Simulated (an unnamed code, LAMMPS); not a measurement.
# How settings change the result for ionic liquid triethylsulfonium TFSI- with water at 300 K (120 atoms), part 3 of 4

Aim: see how far forces, energy, pressure and gap of ionic liquid triethylsulfonium TFSI- with water at 300 K (120 atoms) move when the settings change, and what each change costs. A setting counts as converged where the r.m.s. difference of forces stays under 1 % of the r.m.s. force.

unnamed code; Kohn-Sham DFT, PBE+D4, PAW (set soft_2), plane waves.

The cell: 24 C, 9 S, 51 H, 3 N, 15 O and 18 F. The network of contacts between molecules at the start is that of the classical potential that made the cell. The density was typed from a rule of thumb and may lie off the real one at this temperature. Only the Γ point is sampled in the main run, in a cell whose shortest periodic width is 11 Å.

So far. Step 8 (Functional RPBE+D4): Forces differ from the reference by 90 meV/Å r.m.s., 9.0 % of their size; the pressure by +0.60 GPa and the gap by +0.006 eV. Step 9 (Own harder PAW set (1050 eV)): Forces differ from the reference by 9.2 meV/Å r.m.s., 0.92 % of their size. It took 86 s and 14 cycles; the reference's time can't be set against it, since the two runs asked for unlike analyses.

## 10. Cutoff 500 eV

The basis is enlarged, to see how much basis error the reference still holds. It goes from 420 to 500 eV.

This step: Kohn-Sham DFT, PBE+D4, PAW (set soft_2), plane waves (unnamed code).

input.yaml reads:

```yaml
crystal:
  lattice:
    - [11.27934, 0.0, 0.0]
    - [0.0, 11.27934, 0.0]
    - [0.0, 0.0, 11.27934]
  atoms:
    [... the 120 atom lines of step 3 ...]
kpoints:
  mp_grid: { grid: [1, 1, 1] }
hamiltonian:
  xc: pbe
  dispersion: d4
scf:
  occupations: { method: fixed }
output:
  forces: true
  stress: true
  populations: intrinsic
  dos:
    method: { smearing: { sigma: 0.1 } }
    de: 0.1
    projected: { site_lists: { C: [C], F: [F], H: [H], "N": ["N"], O: [O] } }
  eigenvalues: true
basis:
  ecutwfc: "500 eV"
```

Run with:

```sh
dft run input.yaml --threads 4 --pin off --max-ram 8192MiB --backend cpu --events-out ev --progress --plain --runs-dir out
```

Numbers of over 12 decimals in the logs are rounded to 6 here.

What it wrote:

```text
[...]
Crystal: 120 atoms, lattice volume = 1434.997 Å³
Basis set: ecut = 500 eV, 36377 PW (Γ), exchange–correlation on 180×180×180 points (8 copies of the dense FFT grid, shifted against one another)
Bands: 336, of which v1, the nominal top of the filled ones, is band 216 counted from 1 (215 counted from 0)
Symmetry: 1 space group operations
[...]
k-points: 1
[...]
SCF iter   1: F=—  HF=-39151.185636 eV  |F-HF|=—  |Δ(HF+E_count)|=         —  Δρ=6.29e-3  dr2=8.65e-1  ethr=1.77e-3  ⟨swp⟩=4.0  Hψ=1249  notcnv=0  defer=116
[...]
SCF iter  10: F=—  HF=-39150.885143 eV  |F-HF|=—  |Δ(HF+E_count)|=   8.88e-8  Δρ=3.90e-6  dr2=2.07e-7  ethr=2.73e-10  ⟨swp⟩=2.0  Hψ=415  notcnv=0  defer=114
SCF iter  11: F=-39150.885143 eV  HF=-39150.885143 eV  |F-HF|=5.10e-9  |Δ(HF+E_count)|=   2.60e-9  Δρ=1.28e-6  dr2=2.63e-8  ethr=2.31e-11  ⟨swp⟩=16.0  Hψ=2280  notcnv=0
SCF 1 converged in 11 iterations: F = -39150.885143 eV  dr2 = 2.63e-8
[...]
SCF converged after 11 iterations
Free energy (F): -39150.885143 eV
[...]
Internal energy: -39150.885143 eV  (E = F + TS)
E sigma→0 (E₀):  -39150.885143 eV
Fermi energy:    0.542482 eV
[...]
Σ components = -39150.885143   (vs F -39150.885143, Δ=0.00e0)
--- Forces (eV/Å), atoms counted from 1 ---
  atom   1  C     -0.43426220     0.15706443     1.36989394
  atom   2  C      1.11210072    -0.10546816     0.42919710
  atom   3  S     -1.94184766    -1.64246142    -0.36952494
  atom   4  C      2.04624067    -0.43272510    -1.82911508
[...]
atom 120  H     -0.20923667     0.94653778    -0.07772037
  max |Σ_I F_I| component: 7.26e-5 eV/Å
--- Stress (GPa, compression-positive) ---
        2.253185       0.151130       0.314866
        0.151130       0.546540      -0.056433
        0.314866      -0.056433       2.323330
  P = ⅓ Tr σ = 1.7077 GPa (17.077 kbar)
--- Band table (eV) ---
[...]
--- intrinsic populations: 120 sites ---
  site symbol       q [e]
     0      C      4.5180
     1      C      4.4169
     2      S      5.2669
[...]
119      H      0.6134
  spilling = 0.000000 (of n_electrons = 432.000000)
```

Wall time 26 s (4 threads of Arm Neoverse V2, shared host); peak memory 2.2 GiB.

Forces differ from the reference by 3.9 meV/Å r.m.s., 0.39 % of their size, within a tolerance of 1 %; the energy by -3.0 meV/atom.

## 11. Functional r2SCAN+D4 (500 eV)

The meta-GGA r2SCAN uses the kinetic energy density as well as the density and its gradient. Besides, the parameters of the dispersion term change with the functional and the cutoff goes from 420 to 500 eV.

This step: Kohn-Sham DFT, r2SCAN+D4, PAW (set soft_2), plane waves (unnamed code).

input.yaml, the sections that differ from step 10:

```yaml
hamiltonian:
  xc: r2scan
  dispersion: d4
output:
  forces: true
  stress: true
  populations: true
  dos:
    method: { smearing: { sigma: 0.15 } }
    de: 0.1
    projected: { site_lists: { C: [C], F: [F], H: [H], "N": ["N"], O: [O] } }
  eigenvalues: true
# crystal, kpoints, scf: as in step 10
# basis: removed
```

What it wrote:

```text
[...]
Crystal: 120 atoms, lattice volume = 1434.997 Å³
Basis set: ecut = 500 eV, 36377 PW (Γ), exchange–correlation on 360×360×360 points (64 copies of the dense FFT grid, shifted against one another)
Bands: 336, of which v1, the nominal top of the filled ones, is band 216 counted from 1 (215 counted from 0)
Symmetry: 1 space group operations
[...]
k-points: 1
[...]
SCF iter   1: F=—  HF=-39247.619919 eV  |F-HF|=—  |Δ(HF+E_count)|=         —  Δρ=1.04e-2  dr2=1.81e0  dr2_τ=9.01e0  ethr=1.77e-3  ⟨swp⟩=5.0  Hψ=1318  notcnv=0  defer=118
[...]
SCF iter  10: F=—  HF=-39246.596358 eV  |F-HF|=—  |Δ(HF+E_count)|=   2.45e-6  Δρ=3.86e-6  dr2=2.30e-7  dr2_τ=2.59e-8  ethr=2.02e-10  ⟨swp⟩=2.0  Hψ=436  notcnv=0  defer=114
SCF iter  11: F=-39246.596359 eV  HF=-39246.596359 eV  |F-HF|=1.19e-7  |Δ(HF+E_count)|=   5.32e-7  Δρ=1.05e-6  dr2=2.39e-8  dr2_τ=1.97e-9  ethr=2.31e-11  ⟨swp⟩=17.0  Hψ=2377  notcnv=0
SCF 1 converged in 11 iterations: F = -39246.596359 eV  dr2 = 2.39e-8
[...]
SCF converged after 11 iterations
Free energy (F): -39246.596359 eV
[...]
Internal energy: -39246.596359 eV  (E = F + TS)
E sigma→0 (E₀):  -39246.596359 eV
Fermi energy:    0.120810 eV
[...]
Σ components = -39246.596359   (vs F -39246.596359, Δ=0.00e0)
--- Forces (eV/Å), atoms counted from 1 ---
  atom   1  C     -0.34047061     0.14979767     1.50761327
  atom   2  C      1.06814256    -0.28765878     0.42856190
  atom   3  S     -2.17443619    -1.81545634    -0.35113291
  atom   4  C      2.15449849    -0.33989901    -2.01582492
[...]
atom 120  H     -0.21330290     1.39942959    -0.15333614
  max |Σ_I F_I| component: 1.07e-4 eV/Å
--- Stress (GPa, compression-positive) ---
        0.186070       0.360250       0.440510
        0.360250      -1.804884       0.091454
        0.440509       0.091454      -0.019595
  P = ⅓ Tr σ = -0.5461 GPa (-5.461 kbar)
--- Band table (eV) ---
[...]
--- Löwdin populations: 120 sites ---
  site symbol       q [e]
     0      C      4.4390
     1      C      4.3399
     2      S      5.2264
[...]
119      H      0.5965
  spilling = 0.015393 (of n_electrons = 432.000000)
```

It took 59 s on 4 threads; peak memory 4.1 GiB.

Forces differ from the reference by 248 meV/Å r.m.s., 25 % of their size; the pressure by -2.3 GPa and the gap by +0.52 eV. It took 59 s and 11 cycles; the reference's time can't be set against it, since the two runs asked for unlike analyses.

## 12. Other settings

Changed here: scf.eigensolver.kind = "davidson" and scf.occupations.method = "tetrahedron_uncorrected".

This step: Kohn-Sham DFT, PBE+D4, PAW (set soft_2), plane waves (unnamed code).

input.yaml, the sections that differ from step 11:

```yaml
hamiltonian:
  xc: pbe
  dispersion: d4
scf:
  occupations: { method: tetrahedron_uncorrected }
  eigensolver: { kind: davidson }
output:
  forces: true
  stress: true
  populations: true
  dos:
    method: { smearing: { sigma: 0.1 } }
    de: 0.1
    projected: { site_lists: { C: [C], F: [F], H: [H], "N": ["N"], O: [O] } }
  eigenvalues: true
# crystal, kpoints: as in step 11
```

What it wrote:

```text
Warning: scf.occupations.method: one k-point leaves the tetrahedra no width, so the bands are filled by fermi_dirac at 0.0002 eV. In a gap the Fermi level, from which typed energy windows count, stands in the middle, and a product that sums over its own mesh keeps the tetrahedra and counts from the valence top. [...]
[...]
Crystal: 120 atoms, lattice volume = 1434.997 Å³
Basis set: ecut = 420 eV, 28113 PW (Γ), exchange–correlation on 160×160×160 points (8 copies of the dense FFT grid, shifted against one another)
Bands: 336, of which v1, the nominal top of the filled ones, is band 216 counted from 1 (215 counted from 0)
Symmetry: 1 space group operations
[...]
k-points: 1
[...]
SCF iter   1: F=—  HF=-39150.827080 eV  |F-HF|=—  |Δ(HF+E_count)|=         —  Δρ=6.15e-3  dr2=8.54e-1  ethr=1.77e-3  ⟨swp⟩=19.0  Hψ=1867  notcnv=0
[...]
SCF iter  10: F=—  HF=-39150.523483 eV  |F-HF|=—  |Δ(HF+E_count)|=   1.28e-7  Δρ=3.76e-6  dr2=1.96e-7  ethr=1.94e-10  ⟨swp⟩=6.0  Hψ=794  notcnv=0  defer=15
SCF iter  11: F=-39150.523483 eV  HF=-39150.523483 eV  |F-HF|=3.81e-9  |Δ(HF+E_count)|=   7.42e-9  Δρ=1.17e-6  dr2=2.19e-8  ethr=4.54e-11  ⟨swp⟩=6.0  Hψ=757  notcnv=0  defer=11
SCF 1 converged in 11 iterations: F = -39150.523483 eV  dr2 = 2.19e-8
  Residual-converged pass: ⟨swp⟩=3.0  Hψ=557  notcnv=0  max |occ|·‖R‖ = 6.5e-6 eV (tolerance 6.7e-6 eV)  dr2=2.28e-8  dr2_onsite=7.39e-10  max |Δocc| = 0.0e0
[...]
SCF converged after 11 iterations
Free energy (F): -39150.523483 eV
[...]
Internal energy: -39150.523483 eV  (E = F + TS)
E sigma→0 (E₀):  -39150.523483 eV
Fermi energy:    1.840140 eV
[...]
Σ components = -39150.523483   (vs F -39150.523483, Δ=0.00e0)
--- Forces (eV/Å), atoms counted from 1 ---
  atom   1  C     -0.44090237     0.15717249     1.36163216
  atom   2  C      1.11730295    -0.09792853     0.43488713
  atom   3  S     -1.94181266    -1.64278530    -0.36952272
  atom   4  C      2.04476399    -0.44068025    -1.82454490
[...]
atom 120  H     -0.20916340     0.93679904    -0.07650703
  max |Σ_I F_I| component: 6.88e-5 eV/Å
--- Stress (GPa, compression-positive) ---
        2.268218       0.153282       0.313933
        0.153282       0.563336      -0.057659
        0.313933      -0.057658       2.338264
  P = ⅓ Tr σ = 1.7233 GPa (17.233 kbar)
--- Band table (eV) ---
[...]
--- Löwdin populations: 120 sites ---
  site symbol       q [e]
     0      C      4.4453
     1      C      4.3477
     2      S      5.2246
[...]
119      H      0.6044
  spilling = 0.015332 (of n_electrons = 432.000000)
```

The job ended after 41 s (4 threads; peak memory 1.8 GiB).

Notices of the run: tetrahedra set aside.

The program set the tetrahedra aside and kept another filling, so they aren't tested. Forces differ from the reference by 0.006 meV/Å r.m.s., 6.0e-4 % of their size. It took 41 s and 11 cycles; the reference's time can't be set against it, since the two runs asked for unlike analyses.

## 13. Cost against change

Differences are against the plane-wave reference (Kohn-Sham DFT, PBE+D4, PAW (set soft_2), plane waves), whose r.m.s. force component is 0.997 eV/Å. Energies are set beside the reference only for runs with its functional, potentials and electron count. The program adds a Pulay correction for the finite basis to its stress, so pressure follows the cutoff otherwise than in a code without one. Times are for 4 threads of Arm Neoverse V2, shared host. The reference's time includes ELF and grids, which some other runs skip.

```csv
run,"Δ force, r.m.s. (meV/Å)",share of r.m.s. force (%),Δ energy (meV/atom),Δ pressure (GPa),Δ gap (eV),cycles,time,host memory (GiB)
reference,-,-,-,-,-,11,23 s,1.8
cutoff 300 eV,89.0,8.93,208,0.484,0.0083,11,15 s,1.1
dispersion off,7.41,0.743,-,0.743,0,11,20 s,1.7
k-mesh 2×2×2,1.71,0.172,0.0517,-0.0051,-0.0019,11,3 min,6.1
functional BLYP+D4,135,13.5,-,0.565,0.0629,16,35 s,1.8
functional RPBE+D4,89.9,9.02,-,0.595,0.006,11,21 s,1.7
own harder PAW set (1050 eV),9.18,0.921,-,0.0042,-4.0e-4,14,86 s,6.2
cutoff 500 eV,3.91,0.392,-3.01,-0.0156,-1.0e-4,11,26 s,2.2
functional r2SCAN+D4 (500 eV),248,24.8,-,-2.27,0.519,11,59 s,4.1
scf.eigensolver.kind = "davidson" and scf.occupations.method = "tetrahedron_uncorrected",0.006,6.0e-4,0,0,0,11,41 s,1.8
```

## 14. The reference in detail

With the settings judged, the reference run is read for its physics.

Neighbours are counted within 1.34 Å (H-C), 1.21 Å (H-O), 1.85 Å (C-C), 1.62 Å (C-F), 2.21 Å (C-S), 1.88 Å (O-S), 2.02 Å (S-N).

Length of the force by element and coordination:

```csv
element,coordination,atoms,mean length of the force (eV/Å),spread,least,most
C,all,24,2.05,1.06,0.722,4.99
F,all,18,1.13,0.443,0.583,1.88
H,all,51,1.06,0.621,0.344,2.65
N,all,3,1.73,0.252,1.53,2.08
O,all,15,1.06,0.469,0.319,2.01
O,1,12,1.19,0.419,0.397,2.01
O,2,3,0.506,0.134,0.319,0.626
S,all,9,3.19,0.802,2.12,4.64
S,3,3,2.61,0.153,2.45,2.82
S,4,6,3.47,0.842,2.12,4.64
```

Intrinsic-atomic-orbital charges by element and coordination:

```csv
element,coordination,atoms,mean charge (e),spread,least,most
C,all,24,-0.215,0.448,-0.547,0.567
F,all,18,-0.268,0.0153,-0.299,-0.242
H,all,51,0.222,0.0602,0.16,0.387
N,all,3,-1.04,0.0111,-1.06,-1.03
O,all,15,-0.882,0.0414,-0.934,-0.781
O,1,12,-0.897,0.0245,-0.934,-0.850
O,2,3,-0.821,0.0381,-0.872,-0.781
S,all,9,1.67,0.665,0.717,2.17
S,3,3,0.728,0.0077,0.717,0.733
S,4,6,2.14,0.0174,2.12,2.17
```

Density of states as counts of states in windows of 1 eV (from the Fermi level), total and the larger projections:

```csv
from (eV),to (eV),total,F p,C p,O p,H s
-10,-9,24.1,13.6,4.7,0.4,0.6
-9,-8,10.5,4.7,2.1,1.0,0.4
-8,-7,27.1,1.1,10.6,4.2,4.3
-7,-6,36.2,11.2,8.9,6.1,4.0
-6,-5,48.9,24.9,7.8,6.9,3.5
-5,-4,57.1,24.0,15.9,4.5,7.5
-4,-3,35.6,5.4,10.3,7.6,6.9
-3,-2,28.5,2.2,1.0,19.6,0.1
-2,-1,18.6,0.9,0.5,14.0,0.1
-1,0,8.1,0.1,0.0,6.9,0.0
0,1,1.0,0.0,0.0,0.9,0.0
1,2,0.0,0.0,0.0,0.0,0.0
2,3,7.7,0.0,2.2,0.0,0.5
3,4,4.3,0.0,1.2,0.0,0.2
4,5,18.0,0.9,3.5,1.6,2.7
```

With fixed occupations the program's Fermi level is the highest filled level; weight inside the gap is the broadening of levels at its edges.

Between -26 and -10 eV lie 123 more states.

Not all projections were asked for or kept, so they needn't add up to the total.

The levels nearest the highest filled one (over half full), pooled over k-points and spins:

```csv
level less the highest filled one (eV),occupation
-1.11,2
-0.989,2
-0.893,2
-0.716,2
-0.650,2
0,2
2.60,0
2.76,0
2.83,0
2.92,0
3.17,0
3.21,0
```

Electrostatic potential energy in the ab plane at fractional z = 0.473, with atoms of H and N and O and F and C within 0.2 Å of it. With pseudopotentials it is smooth inside the atoms' cores, unlike the true potential.

Ten even steps from '_' (-41 eV) to '@' (7 eV), each cell a mean:
```
@@@@@@@@%%**++++##%%@@@@@@@@%%%%@@@@@@@@@@@@@@@@@@@@@@@@@@@@@@@@
@@%%%%%%**..____++%%@@@@@@@@@@@@@@@@@@@@@@@@@@@@@@@@@@@@@@@@@@@@
##++==****..____::::==%%@@@@@@@@@@%%%%##%%@@@@@@@@@@@@@@@@@@@@%%
==..__::****====______++@@@@@@@@@@%%##**%%@@@@@@@@@@@@@@@@@@%%**
++..__::**%%%%%%==..::##@@@@@@@@@@@@%%%%%%@@@@@@@@@@@@@@@@@@%%##
##****##%%@@@@@@@@%%@@@@@@@@@@@@@@@@@@@@@@@@@@@@@@@@@@@@@@@@@@%%
@@%%%%%%@@@@@@@@@@@@@@@@@@@@@@@@@@@@@@@@@@@@%%@@@@@@@@@@@@@@@@@@
@@@@@@@@@@@@@@@@@@@@@@@@@@%%%%@@@@@@@@@@@@@@@@@@@@@@@@@@@@%%%%@@
@@@@@@@@@@@@@@@@@@@@@@@@**::++%%@@@@@@@@@@@@@@@@@@@@@@@@--....##
@@@@@@@@@@@@@@@@@@@@@@@@##--++**##%%%%@@@@@@@@@@@@@@@@%%::____++
@@@@@@@@@@@@@@@@@@@@@@@@%%##==::++----%%@@@@@@@@@@@@@@@@##==++@@
@@@@@@@@@@@@@@@@@@@@@@@@%%%%**++**++++%%@@@@@@@@@@@@@@@@@@@@@@@@
@@@@@@@@@@@@@@@@@@%%######**##%%%%@@@@@@@@@@@@@@@@@@@@@@@@@@@@@@
@@@@@@@@@@@@@@@@@@##..----::++%%@@@@@@@@@@@@@@@@@@@@@@@@@@@@@@@@
@@@@@@@@@@@@@@@@@@%%####**++====%%@@@@@@@@@@@@%%########--::++@@
@@@@@@@@@@@@@@@@@@@@@@@@@@%%--::##@@@@@@%%**++##++==++--____..%%
@@@@@@@@@@@@@@@@@@@@@@@@@@@@%%%%@@@@@@@@==____--**++****::..==%%
@@@@@@%%**%%@@@@@@@@@@@@@@@@@@@@@@@@@@@@++....++%%############%%
@@@@@@@@%%@@@@@@@@@@@@@@@@@@@@@@@@@@@@@@@@%%%%@@@@@@%%%%######%%
@@@@@@@@@@@@@@@@@@@@@@@@%%@@%%%%@@@@@@@@@@@@@@@@@@@@@@%%%%****%%
@@@@@@@@@@@@@@@@@@@@%%====**++**##%%%%@@@@@@@@@@@@@@@@@@**..__==
@@@@@@@@@@@@@@@@@@@@%%------__..++####%%%%@@@@@@@@@@@@@@**....==
@@@@@@@@@@@@@@@@@@@@@@%%%%**--==**####%%##%%@@@@@@@@@@@@@@####@@
@@@@@@@@@@%%####%%@@@@@@@@%%%%%%%%%%%%%%%%%%@@@@@@@@@@@@@@@@@@@@
```
Columns run along a (11.3 Å; values clipped at the 3rd and 97th percentile), rows up along b (11.3 Å). Atoms in or near the plane, at fractional coordinates: H at (0.42, 0.62), H at (0.55, 0.54), H at (0.46, 0.36), H at (0.33, 0.43), H at (0.36, 0.11), N at (0.91, 0.34), O at (0.68, 0.29), F at (0.92, 0.61), C at (0.20, 0.91), F at (0.30, 0.84).

Valence density in the ab plane at fractional z = 0.473, with atoms of H and N and O and F and C within 0.2 Å of it. It is the smooth field of the valence electrons, not physical close to the nuclei.

Values in units of 1e0 e/Å³, 13 rows by 16 columns, each cell a mean:
```
0.1 0.1 0.6 1.2 0.4 0.1 0.1 0.1 0.1 0.1 0.0 0.0 0.0 0.0 0.0 0.1
1.0 0.8 1.3 1.5 4.2 2.7 0.1 0.0 0.1 0.3 0.2 0.0 0.0 0.0 0.1 0.5
1.1 0.9 0.4 0.4 3.7 2.3 0.1 0.0 0.0 0.2 0.2 0.1 0.0 0.0 0.1 0.5
0.2 0.5 0.3 0.1 0.1 0.1 0.0 0.0 0.0 0.0 0.1 0.1 0.0 0.0 0.1 0.1
0.1 0.2 0.1 0.0 0.0 0.0 0.6 0.4 0.1 0.0 0.0 0.0 0.0 0.2 3.8 2.5
0.1 0.0 0.0 0.0 0.0 0.1 0.6 1.1 1.1 0.4 0.0 0.0 0.0 0.2 3.9 2.5
0.0 0.0 0.0 0.0 0.1 0.4 0.6 0.7 0.6 0.2 0.0 0.0 0.0 0.0 0.1 0.1
0.0 0.0 0.0 0.0 0.2 1.2 1.2 1.0 0.2 0.0 0.1 0.1 0.2 0.4 0.9 0.4
0.1 0.1 0.2 0.0 0.0 0.1 0.3 0.9 0.2 0.2 1.8 2.0 0.7 1.2 3.0 1.5
0.1 0.4 0.8 0.1 0.0 0.0 0.0 0.0 0.0 0.2 2.7 2.8 0.5 0.4 0.8 0.5
0.1 0.1 0.2 0.0 0.0 0.1 0.2 0.2 0.1 0.1 0.1 0.1 0.1 0.2 0.9 1.0
0.3 0.0 0.0 0.1 0.1 0.6 1.4 1.4 0.9 0.3 0.1 0.0 0.0 0.2 2.7 3.4
0.1 0.0 0.2 0.7 0.3 0.1 0.4 0.8 0.6 0.4 0.3 0.0 0.0 0.0 0.3 0.3
```
Columns run along a (11.3 Å), rows up along b (11.3 Å). Atoms in or near the plane, at fractional coordinates: H at (0.42, 0.62), H at (0.55, 0.54), H at (0.46, 0.36), H at (0.33, 0.43), H at (0.36, 0.11), N at (0.91, 0.34), O at (0.68, 0.29), F at (0.92, 0.61), C at (0.20, 0.91), F at (0.30, 0.84).

Mean intrinsic-atomic-orbital charges: C -0.21, F -0.27, H +0.22, N -1.04, O -0.88, S +1.67 e.

(Continued in part 4 of 4.)

[Logs are printed without paths, hosts, clocks, repeated set-up lines and the standing remarks that a program may print on its own settings, such as how far it seeks lower states.]

[Hosts, paths, dates, database ids (printed as entryN), source tags and the programs' standing remarks are cut or masked in the printed files.]
